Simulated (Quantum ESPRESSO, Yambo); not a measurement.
# Beyond one shot: SnS2 (1T monolayer), part 2 of 2

Wanted: G0W0 and self-consistent gaps of SnS2 (1T monolayer).

Quantum ESPRESSO 7.5 and Yambo 5.3.0; PBE and many-body steps on it, plane waves. Known limits of the many-body steps: not at the basis limit; no spin-orbit coupling.

So far. Step 4 (G0W0): The gap on the mesh goes from 1.56 eV to 3.12 eV, a correction of +1.55 eV. Step 5 (evGW0, cycle 1): Against G0W0 in Yambo (6×6×1 mesh, 100 bands, screening to 108.8 eV, Godby-Needs plasmon pole), the gap moves by +0.184 eV.

### Step 6. evGW0, cycle 2

Level of this step: evGW0 on PBE, plane waves, norm-conserving pseudopotentials (Yambo).

The corrected levels of the last cycle go back in.

gw3.in reads:

```
HF_and_locXC
gw0
dyson
ppa
em1d
rim_cut
rim_w
RandQpts= 3000000
RandGvec= 100 RL
CUTGeo= "slab z"
RandGvecW= 9 RL
EXXRLvcs= 84 Ry
VXCRLvcs= 336 Ry
Chimod= "HARTREE"
% BndsRnXp
 1 | 100 |
%
NGsBlkXp= 8 Ry
% LongDrXp
 1 | 1 | 0 |
%
% GbndRnge
 1 | 100 |
%
DysSolver= "n"
ExtendOut
PPAPntXp= 27.21138 eV
% QPkrange
 1 | 7 | 10 | 22 |
%
GfnQPdb= "E < ./gw2_fix/ndb.QP"
```

Run with:

```sh
$ OMP_NUM_THREADS=1 mpirun -n 4 yambo -F gw3.in -J gw3,gw1_W -C gw3 > gw3.log
```

What it wrote:

```text
 Yambo, version 5.3.0

 [02] CORE Variables Setup
 =========================

  [... cell, symmetries and grids as in the set-up ...]

  [02.05] Energies & Occupations
  ==============================

  [X] === General ===
  [X] Electronic Temperature                        :  0.000000  0.000000 [eV K]
  [X] Bosonic    Temperature                        :  0.000000  0.000000 [eV K]
  [X] Finite Temperature mode                       : no
  [X] El. density                                   :  0.19067E+24 [cm-3]
[...]
Sx RL components                                 :  15665

  QP @ state[ 1 ] K range                          :   1   7
  QP @ state[ 1 ] b range                          :  10  22
  GF energies kind                                 : Perdew, Burke & Ernzerhof(X)+Perdew, Burke & Ernzerhof(C)+ E < ./gw1/ndb.QP + @E Fit+ E < ./gw2_fix/
  GF WF`s kind                                     : Perdew, Burke & Ernzerhof(X)+Perdew, Burke & Ernzerhof(C)
  Xs energies kind                                 : Perdew, Burke & Ernzerhof(X)+Perdew, Burke & Ernzerhof(C)
  Xs WF`s kind                                     : Perdew, Burke & Ernzerhof(X)+Perdew, Burke & Ernzerhof(C)

 [16] Game Over & Game summary
```

Numbers from this step:

- quasiparticle gap on the mesh: 3.322 eV
- gap of the density functional on the mesh: 1.563 eV
- k of the valence top: 0, 0.1667, 0
- k of the conduction bottom: 0, -0.5, 0
- least direct quasiparticle gap on the computed points: 3.614 eV

Against the cycle before, the gap moves by +0.021 eV.

The program's own table gives 3.651 eV, which is too large where the input levels are shifted: this version takes Σc at the unshifted level E₀, yet steps from the shifted one. The value above is the Newton step from E₀, E₀ + Z(Σc + Σx − Vxc), rebuilt from the printed columns.

### Step 7. evGW0, cycle 3

gw4.in, as its differences from gw3.in of step 6:

```diff
@@ -30,2 +30,2 @@
 %
-GfnQPdb= "E < ./gw2_fix/ndb.QP"
+GfnQPdb= "E < ./gw3_fix/ndb.QP"
```

Run with:

```sh
$ OMP_NUM_THREADS=1 mpirun -n 4 yambo -F gw4.in -J gw4,gw1_W -C gw4 > gw4.log
```

What it wrote:

```text
 Yambo, version 5.3.0

 [02] CORE Variables Setup
 =========================

  [... cell, symmetries and grids as in the set-up ...]

  [02.05] Energies & Occupations
  ==============================

  [X] === General ===
  [X] Electronic Temperature                        :  0.000000  0.000000 [eV K]
  [X] Bosonic    Temperature                        :  0.000000  0.000000 [eV K]
  [X] Finite Temperature mode                       : no
  [X] El. density                                   :  0.19067E+24 [cm-3]
[...]
Sx RL components                                 :  15665

  QP @ state[ 1 ] K range                          :   1   7
  QP @ state[ 1 ] b range                          :  10  22
  GF energies kind                                 : Perdew, Burke & Ernzerhof(X)+Perdew, Burke & Ernzerhof(C)+ E < ./gw1/ndb.QP + @E Fit+ E < ./gw2_fix/
  GF WF`s kind                                     : Perdew, Burke & Ernzerhof(X)+Perdew, Burke & Ernzerhof(C)
  Xs energies kind                                 : Perdew, Burke & Ernzerhof(X)+Perdew, Burke & Ernzerhof(C)
  Xs WF`s kind                                     : Perdew, Burke & Ernzerhof(X)+Perdew, Burke & Ernzerhof(C)

 [16] Game Over & Game summary
```

Numbers from this step:

* quasiparticle gap on the mesh: 3.325 eV
* gap of the density functional on the mesh: 1.563 eV
* k of the valence top: 0, 0.1667, 0
* k of the conduction bottom: 0, -0.5, 0
* least direct quasiparticle gap on the computed points: 3.617 eV

Against the cycle before, the gap moves by +0.003 eV.

The program's own table gives 3.657 eV, which is too large where the input levels are shifted: this version takes Σc at the unshifted level E₀, yet steps from the shifted one. The value above is the Newton step from E₀, E₀ + Z(Σc + Σx − Vxc), rebuilt from the printed columns.

### Step 8. evGW, cycle 1

This step: evGW on PBE, plane waves, norm-conserving pseudopotentials.

gw5.in, as its differences from gw4.in of step 7:

```diff
@@ -30,2 +30,3 @@
 %
-GfnQPdb= "E < ./gw3_fix/ndb.QP"
+GfnQPdb= "E < ./gw1/ndb.QP"
+XfnQPdb= "E < ./gw1/ndb.QP"
```

Run with:

```sh
$ OMP_NUM_THREADS=1 mpirun -n 4 yambo -F gw5.in -J gw5 -C gw5 > gw5.log
```

What it wrote:

```text
 Yambo, version 5.3.0

 [02] CORE Variables Setup
 =========================

  [... cell, symmetries and grids as in the set-up ...]

  [02.05] Energies & Occupations
  ==============================

  [X] === General ===
  [X] Electronic Temperature                        :  0.000000  0.000000 [eV K]
  [X] Bosonic    Temperature                        :  0.000000  0.000000 [eV K]
  [X] Finite Temperature mode                       : no
  [X] El. density                                   :  0.19067E+24 [cm-3]
[...]
Sx RL components                                 :  15665

  QP @ state[ 1 ] K range                          :   1   7
  QP @ state[ 1 ] b range                          :  10  22
  GF energies kind                                 : Perdew, Burke & Ernzerhof(X)+Perdew, Burke & Ernzerhof(C)+ E < ./gw1/ndb.QP + @E Fit
  GF WF`s kind                                     : Perdew, Burke & Ernzerhof(X)+Perdew, Burke & Ernzerhof(C)
  Xs energies kind                                 : Perdew, Burke & Ernzerhof(X)+Perdew, Burke & Ernzerhof(C)
  Xs WF`s kind                                     : Perdew, Burke & Ernzerhof(X)+Perdew, Burke & Ernzerhof(C)

 [18] Game Over & Game summary
```

Numbers from this step:

| Property | Result |
| --- | --- |
| quasiparticle gap on the mesh | 3.547 eV |
| gap of the density functional on the mesh | 1.563 eV |
| k of the valence top | 0, 0.1667, 0 |
| k of the conduction bottom | 0, -0.5, 0 |
| least direct quasiparticle gap on the computed points | 3.844 eV |

Against G0W0 in Yambo (6×6×1 mesh, 100 bands, screening to 108.8 eV, Godby-Needs plasmon pole), the gap moves by +0.430 eV.

The program's own table gives 3.811 eV, which is too large where the input levels are shifted: this version takes Σc at the unshifted level E₀, yet steps from the shifted one. The value above is the Newton step from E₀, E₀ + Z(Σc + Σx − Vxc), rebuilt from the printed columns.

### Step 9. evGW, cycle 2

gw6.in, as its differences from gw5.in of step 8:

```diff
@@ -30,3 +30,3 @@
 %
-GfnQPdb= "E < ./gw1/ndb.QP"
-XfnQPdb= "E < ./gw1/ndb.QP"
+GfnQPdb= "E < ./gw5_fix/ndb.QP"
+XfnQPdb= "E < ./gw5_fix/ndb.QP"
```

Run with:

```sh
$ OMP_NUM_THREADS=1 mpirun -n 4 yambo -F gw6.in -J gw6 -C gw6 > gw6.log
```

What it wrote:

```text
 Yambo, version 5.3.0

 [02] CORE Variables Setup
 =========================

  [... cell, symmetries and grids as in the set-up ...]

  [02.05] Energies & Occupations
  ==============================

  [X] === General ===
  [X] Electronic Temperature                        :  0.000000  0.000000 [eV K]
  [X] Bosonic    Temperature                        :  0.000000  0.000000 [eV K]
  [X] Finite Temperature mode                       : no
  [X] El. density                                   :  0.19067E+24 [cm-3]
[...]
Sx RL components                                 :  15665

  QP @ state[ 1 ] K range                          :   1   7
  QP @ state[ 1 ] b range                          :  10  22
  GF energies kind                                 : Perdew, Burke & Ernzerhof(X)+Perdew, Burke & Ernzerhof(C)+ E < ./gw1/ndb.QP + @E Fit+ E < ./gw5_fix/
  GF WF`s kind                                     : Perdew, Burke & Ernzerhof(X)+Perdew, Burke & Ernzerhof(C)
  Xs energies kind                                 : Perdew, Burke & Ernzerhof(X)+Perdew, Burke & Ernzerhof(C)
  Xs WF`s kind                                     : Perdew, Burke & Ernzerhof(X)+Perdew, Burke & Ernzerhof(C)

 [18] Game Over & Game summary
```

Numbers from this step:

* quasiparticle gap on the mesh: 3.665 eV
* gap of the density functional on the mesh: 1.563 eV
* k of the valence top: 0, 0.1667, 0
* k of the conduction bottom: 0, -0.5, 0
* least direct quasiparticle gap on the computed points: 3.966 eV

Against the cycle before, the gap moves by +0.118 eV.

The program's own table gives 3.979 eV, which is too large where the input levels are shifted: this version takes Σc at the unshifted level E₀, yet steps from the shifted one. The value above is the Newton step from E₀, E₀ + Z(Σc + Σx − Vxc), rebuilt from the printed columns.

### Step 10. evGW, cycle 3

gw7.in, as its differences from gw6.in of step 9:

```diff
@@ -30,3 +30,3 @@
 %
-GfnQPdb= "E < ./gw5_fix/ndb.QP"
-XfnQPdb= "E < ./gw5_fix/ndb.QP"
+GfnQPdb= "E < ./gw6_fix/ndb.QP"
+XfnQPdb= "E < ./gw6_fix/ndb.QP"
```

Run with:

```sh
$ OMP_NUM_THREADS=1 mpirun -n 4 yambo -F gw7.in -J gw7 -C gw7 > gw7.log
```

What it wrote:

```text
 Yambo, version 5.3.0

 [02] CORE Variables Setup
 =========================

  [... cell, symmetries and grids as in the set-up ...]

  [02.05] Energies & Occupations
  ==============================

  [X] === General ===
  [X] Electronic Temperature                        :  0.000000  0.000000 [eV K]
  [X] Bosonic    Temperature                        :  0.000000  0.000000 [eV K]
  [X] Finite Temperature mode                       : no
  [X] El. density                                   :  0.19067E+24 [cm-3]
[...]
Sx RL components                                 :  15665

  QP @ state[ 1 ] K range                          :   1   7
  QP @ state[ 1 ] b range                          :  10  22
  GF energies kind                                 : Perdew, Burke & Ernzerhof(X)+Perdew, Burke & Ernzerhof(C)+ E < ./gw1/ndb.QP + @E Fit+ E < ./gw5_fix/
  GF WF`s kind                                     : Perdew, Burke & Ernzerhof(X)+Perdew, Burke & Ernzerhof(C)
  Xs energies kind                                 : Perdew, Burke & Ernzerhof(X)+Perdew, Burke & Ernzerhof(C)
  Xs WF`s kind                                     : Perdew, Burke & Ernzerhof(X)+Perdew, Burke & Ernzerhof(C)

 [18] Game Over & Game summary
```

This step gave:

```
quasiparticle gap on the mesh                         : 3.700 eV
gap of the density functional on the mesh             : 1.563 eV
k of the valence top                                  : 0, 0.1667, 0
k of the conduction bottom                            : 0, -0.5, 0
least direct quasiparticle gap on the computed points : 4.002 eV
```

Against the cycle before, the gap moves by +0.035 eV.

The program's own table gives 4.026 eV, which is too large where the input levels are shifted: this version takes Σc at the unshifted level E₀, yet steps from the shifted one. The value above is the Newton step from E₀, E₀ + Z(Σc + Σx − Vxc), rebuilt from the printed columns.

### Step 11. evGW, cycle 4

gw8.in, as its differences from gw7.in of step 10:

```diff
@@ -30,3 +30,3 @@
 %
-GfnQPdb= "E < ./gw6_fix/ndb.QP"
-XfnQPdb= "E < ./gw6_fix/ndb.QP"
+GfnQPdb= "E < ./gw7_fix/ndb.QP"
+XfnQPdb= "E < ./gw7_fix/ndb.QP"
```

Run with:

```sh
$ OMP_NUM_THREADS=1 mpirun -n 4 yambo -F gw8.in -J gw8 -C gw8 > gw8.log
```

What it wrote:

```text
 Yambo, version 5.3.0

 [02] CORE Variables Setup
 =========================

  [... cell, symmetries and grids as in the set-up ...]

  [02.05] Energies & Occupations
  ==============================

  [X] === General ===
  [X] Electronic Temperature                        :  0.000000  0.000000 [eV K]
  [X] Bosonic    Temperature                        :  0.000000  0.000000 [eV K]
  [X] Finite Temperature mode                       : no
  [X] El. density                                   :  0.19067E+24 [cm-3]
[...]
Sx RL components                                 :  15665

  QP @ state[ 1 ] K range                          :   1   7
  QP @ state[ 1 ] b range                          :  10  22
  GF energies kind                                 : Perdew, Burke & Ernzerhof(X)+Perdew, Burke & Ernzerhof(C)+ E < ./gw1/ndb.QP + @E Fit+ E < ./gw5_fix/
  GF WF`s kind                                     : Perdew, Burke & Ernzerhof(X)+Perdew, Burke & Ernzerhof(C)
  Xs energies kind                                 : Perdew, Burke & Ernzerhof(X)+Perdew, Burke & Ernzerhof(C)
  Xs WF`s kind                                     : Perdew, Burke & Ernzerhof(X)+Perdew, Burke & Ernzerhof(C)

 [18] Game Over & Game summary
```

This step gave:

* quasiparticle gap on the mesh: 3.710 eV
* gap of the density functional on the mesh: 1.563 eV
* k of the valence top: 0, 0.1667, 0
* k of the conduction bottom: 0, -0.5, 0
* least direct quasiparticle gap on the computed points: 4.013 eV

Against the cycle before, the gap moves by +0.010 eV.

The program's own table gives 4.040 eV, which is too large where the input levels are shifted: this version takes Σc at the unshifted level E₀, yet steps from the shifted one. The value above is the Newton step from E₀, E₀ + Z(Σc + Σx − Vxc), rebuilt from the printed columns.

### Step 12. Side by side

```tsv
run	mesh	bands	screening cutoff (eV)	DFT gap (eV)	gap on the mesh (eV)	direct (eV)
G0W0	6×6×1	100	108.8	1.563	3.117	3.400
evGW0, cycle 1	6×6×1	100	108.8	1.563	3.301	3.591
evGW0, cycle 2	6×6×1	100	108.8	1.563	3.322	3.614
evGW0, cycle 3	6×6×1	100	108.8	1.563	3.325	3.617
evGW, cycle 1	6×6×1	100	108.8	1.563	3.547	3.844
evGW, cycle 2	6×6×1	100	108.8	1.563	3.665	3.966
evGW, cycle 3	6×6×1	100	108.8	1.563	3.700	4.002
evGW, cycle 4	6×6×1	100	108.8	1.563	3.710	4.013
```

### Step 13. Outcome

| Item | Value |
| --- | --- |
| G0W0 | 3.117 eV |
| evGW0, cycle 1 | 3.301 eV |
| evGW0, cycle 2 | 3.322 eV |
| evGW0, cycle 3 | 3.325 eV |
| evGW, cycle 1 | 3.547 eV |
| evGW, cycle 2 | 3.665 eV |
| evGW, cycle 3 | 3.700 eV |
| evGW, cycle 4 | 3.710 eV |
| known limits | not at the basis limit; no spin-orbit coupling |

What this shows: evGW0 ends at 3.32 eV, +0.21 eV from G0W0, after 3 cycles; the last moved the gap by 0.003 eV. evGW ends at 3.71 eV, +0.59 eV from G0W0, after 4 cycles; the last moved the gap by 0.010 eV. Bands and cutoff are finite, so the gap is not at the basis limit. The miss can reach some tenths of an eV and take either sign; the mesh is an error of its own. The many-body steps are scalar-relativistic: spin-orbit coupling is not in them.

[Paths, hosts, dates, memory and timing lines, banners, echoed tables and standing remarks are left out of the program output.]

[Logs are printed without paths, hosts, clocks, repeated set-up lines and the standing remarks that a program may print on its own settings, such as how far it seeks lower states.]

[Runs of the session that timed out or met a known fault of the program may be left out.]

[Hosts, paths, dates, database ids (printed as entryN), source tags and the programs' standing remarks are cut or masked in the printed files.]
